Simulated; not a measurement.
# AlN/MgO: a barrier between doped leads, part 2 of 2

How does the resistance of AlN/MgO depend on the carrier density? The lead is AlN rock salt(001) and the layer set into it MgO rock salt(001), on a common net of side 3.005 Å (+4.4 % and +0.0 % against typed lattice constants near PBE's). Layer spacings come from each crystal relaxed along the normal on that net, and the joins take the mean spacing. The first steps treat the bulk crystals alone.

PBE DFT, plane waves, PAW files (the session's first sound run).

So far, channels of the lower lead: step 6 (conductance between doped leads, carrier density 5e20 …) 0.0411.

## Step 8: Conductance between doped leads, carrier density 2e21 electrons a cm³

The input, input.yaml:

```yaml
crystal:
  lattice:
    - [3.005, 0.0, 0.0]
    - [0.0, 3.005, 0.0]
    - [0.0, 0.0, 23.9865606694]
  atoms:
    - { symbol: "N", position: [0.0, 0.0, 0.0] }
    - { symbol: Al, position: [0.5, 0.5, 0.0] }
    - { symbol: "N", position: [0.5, 0.5, 0.0822555565] }
    - { symbol: Al, position: [0.0, 0.0, 0.0822555565] }
    - { symbol: "N", position: [0.0, 0.0, 0.164511113] }
    - { symbol: Al, position: [0.5, 0.5, 0.164511113] }
    - { symbol: "N", position: [0.5, 0.5, 0.2467666695] }
    - { symbol: Al, position: [0.0, 0.0, 0.2467666695] }
    - { symbol: "N", position: [0.0, 0.0, 0.329022226] }
    - { symbol: Al, position: [0.5, 0.5, 0.329022226] }
    - { symbol: "N", position: [0.5, 0.5, 0.4112777825] }
    - { symbol: Al, position: [0.0, 0.0, 0.4112777825] }
    - { symbol: "N", position: [0.0, 0.0, 0.493533339] }
    - { symbol: Al, position: [0.5, 0.5, 0.493533339] }
    - { symbol: "N", position: [0.5, 0.5, 0.5757888954] }
    - { symbol: Al, position: [0.0, 0.0, 0.5757888954] }
    - { symbol: "N", position: [0.0, 0.0, 0.6580444519] }
    - { symbol: Al, position: [0.5, 0.5, 0.6580444519] }
    - { symbol: "N", position: [0.5, 0.5, 0.7403000084] }
    - { symbol: Al, position: [0.0, 0.0, 0.7403000084] }
    - { symbol: O, position: [0.0, 0.0, 0.8257888954] }
    - { symbol: Mg, position: [0.5, 0.5, 0.8257888954] }
    - { symbol: O, position: [0.5, 0.5, 0.914511113] }
    - { symbol: Mg, position: [0.0, 0.0, 0.914511113] }
total_charge: -0.4332
kpoints:
  mp_grid: { grid: [16, 16, 3] }
scf:
  occupations: { method: fermi_dirac, width: 0.02585 }
  max_iter: 120
hamiltonian:
  xc: pbe
output:
  eigenvalues: true
  transmission: { leads: [[8, 10]], kmesh: [30, 30] }
  write_potential: true
  write_density: true
  volumetric_format: npy
```

Launch:

```
dft run input.yaml --threads 4 --pin off --max-ram 16384MiB --backend cpu --events-out ev --progress --plain --runs-dir out
```

Wall time 5.8 min (4 threads of Arm Neoverse V1, shared host); peak memory 5.4 GiB.

G = 4.4e12 S/m² (1/G = 0.230 Ω µm²), 312 times the step before of this kind. The largest error estimate is 51 %, from the mesh across the current. In the worse lead the potential repeats within 5 meV, which the program lets pass, though it still puts 12 % of error on the junction's conductance through them.

## Step 9: The runs side by side

This step: Conductance of a barrier between doped leads against the carrier density.

No new run: the results side by side.

Ladder, by row:

```
level        run  conductance_crystal_0  G (S/m²)  resistance beyond half of each lead's own (Ω µm²)  lead_level  core seconds
 5e20  converged                3.14e13   5.85e11                                              1.677           0          1539
 1e20  converged                6.75e12   1.40e10                                              71.45           0          1152
 2e21  converged                1.27e14   4.35e12                                              0.222           0          1327
```

## Step 10: A check of the settings

This step: PBE DFT, plane waves, PAW files; ballistic transmission by layer matching, the first crystal as both leads; changed: output.transmission.kmesh = [8, 8].

This run repeats an earlier one, its twin (the doped run, AlN 10 / MgO 2), with one setting changed (output.transmission.kmesh; files written aside). It is meant to test whether the mesh across the current is converged. Where the input is shown as a difference, that is against the step before, not the twin.

input.yaml, as its differences from that of step 8:

```diff
@@ -30,3 +30,3 @@
     - { symbol: Mg, position: [0.0, 0.0, 0.914511113] }
-total_charge: -0.4332
+total_charge: -0.1083
 kpoints:
@@ -40,3 +40,3 @@
   eigenvalues: true
-  transmission: { leads: [[8, 10]], kmesh: [30, 30] }
+  transmission: { leads: [[8, 10]], kmesh: [8, 8] }
   write_potential: true
```

Wall time 2.2 min (4 threads); peak memory 2.6 GiB.

Residual by cycle:

cycle, log10 residual and a bar from the least value:
```
        1       -0.5 ##############################
        2       -0.6 ##############################
        3       -0.8 #############################
        5       -2.4 ######################
        6       -2.8 ####################
        7       -3.2 ###################
        8       -3.6 #################
        9       -4.2 ###############
       10       -4.9 ############
       12       -6.4 #####
       13       -6.7 ####
       14       -7.6
```

The run finished with changed settings (output.transmission.kmesh = [8, 8]); it serves as a test.

The conductance is 2.4e11 S/m² against 5.9e11 S/m² in the twin: a change of -59 %, at 0.34 times the CPU time.

Side by side:

```
                                           quantity  this run  sound run  difference
transmission at the Fermi level (a spin, zone mean)  1.943e-4   2.413e-4     -4.7e-5
                         channels of the lower lead  0.015625   0.041111     -0.0255
             potential step in the lower lead (meV)      11.4        9.7        1.70
     ballistic conductance of the lower lead (S/m²)  1.964e13   3.144e13     -1.2e13
                        junction conductance (S/m²)  2.403e11   5.853e11     -3.5e11
   resistance-area product beyond the leads (Ω um²)    4.1112     1.6766        2.43
```

The two runs differ clearly in the resistance-area product beyond the leads: 4.11 Ω um² against 1.68 Ω um².

## Step 11: What came out

```
conductance, 5e20 electrons a cm³ : 5.9e11 S/m²
conductance, 1e20 electrons a cm³ : 1.4e10 S/m²
conductance, 2e21 electrons a cm³ : 4.4e12 S/m²
```

**Reading.** From 1e20 electrons a cm³ to 2e21 electrons a cm³ the conductance goes from 1.4e10 S/m² to 4.4e12 S/m², as the density to the power ln(312) / ln(20) = 1.92. The lead's own ballistic conductance grows with the power 0.98, on the same typed meshes. Against the lead's own ballistic conductance the layer passes 0.21 % at the lowest density and 3.4 % at the highest. The program's largest error estimate on these conductances is 121 %, from the leads' distance from neutrality, in the run that gave 1.4e10 S/m², so that value may be off by a large factor, and what is derived from it shares the doubt. The densities are means over the cell: the compensating background is uniform, while the carriers settle where the band edge favours them, so the layer is left charged and its barrier shifts with the density. The mesh is typed, not refined.

[Logs are printed without paths, hosts, clocks, repeated set-up lines and the standing remarks that a program may print on its own settings, such as how far it seeks lower states.]

[Hosts, paths, dates, database ids (printed as entryN), source tags and the programs' standing remarks are cut or masked in the printed files.]
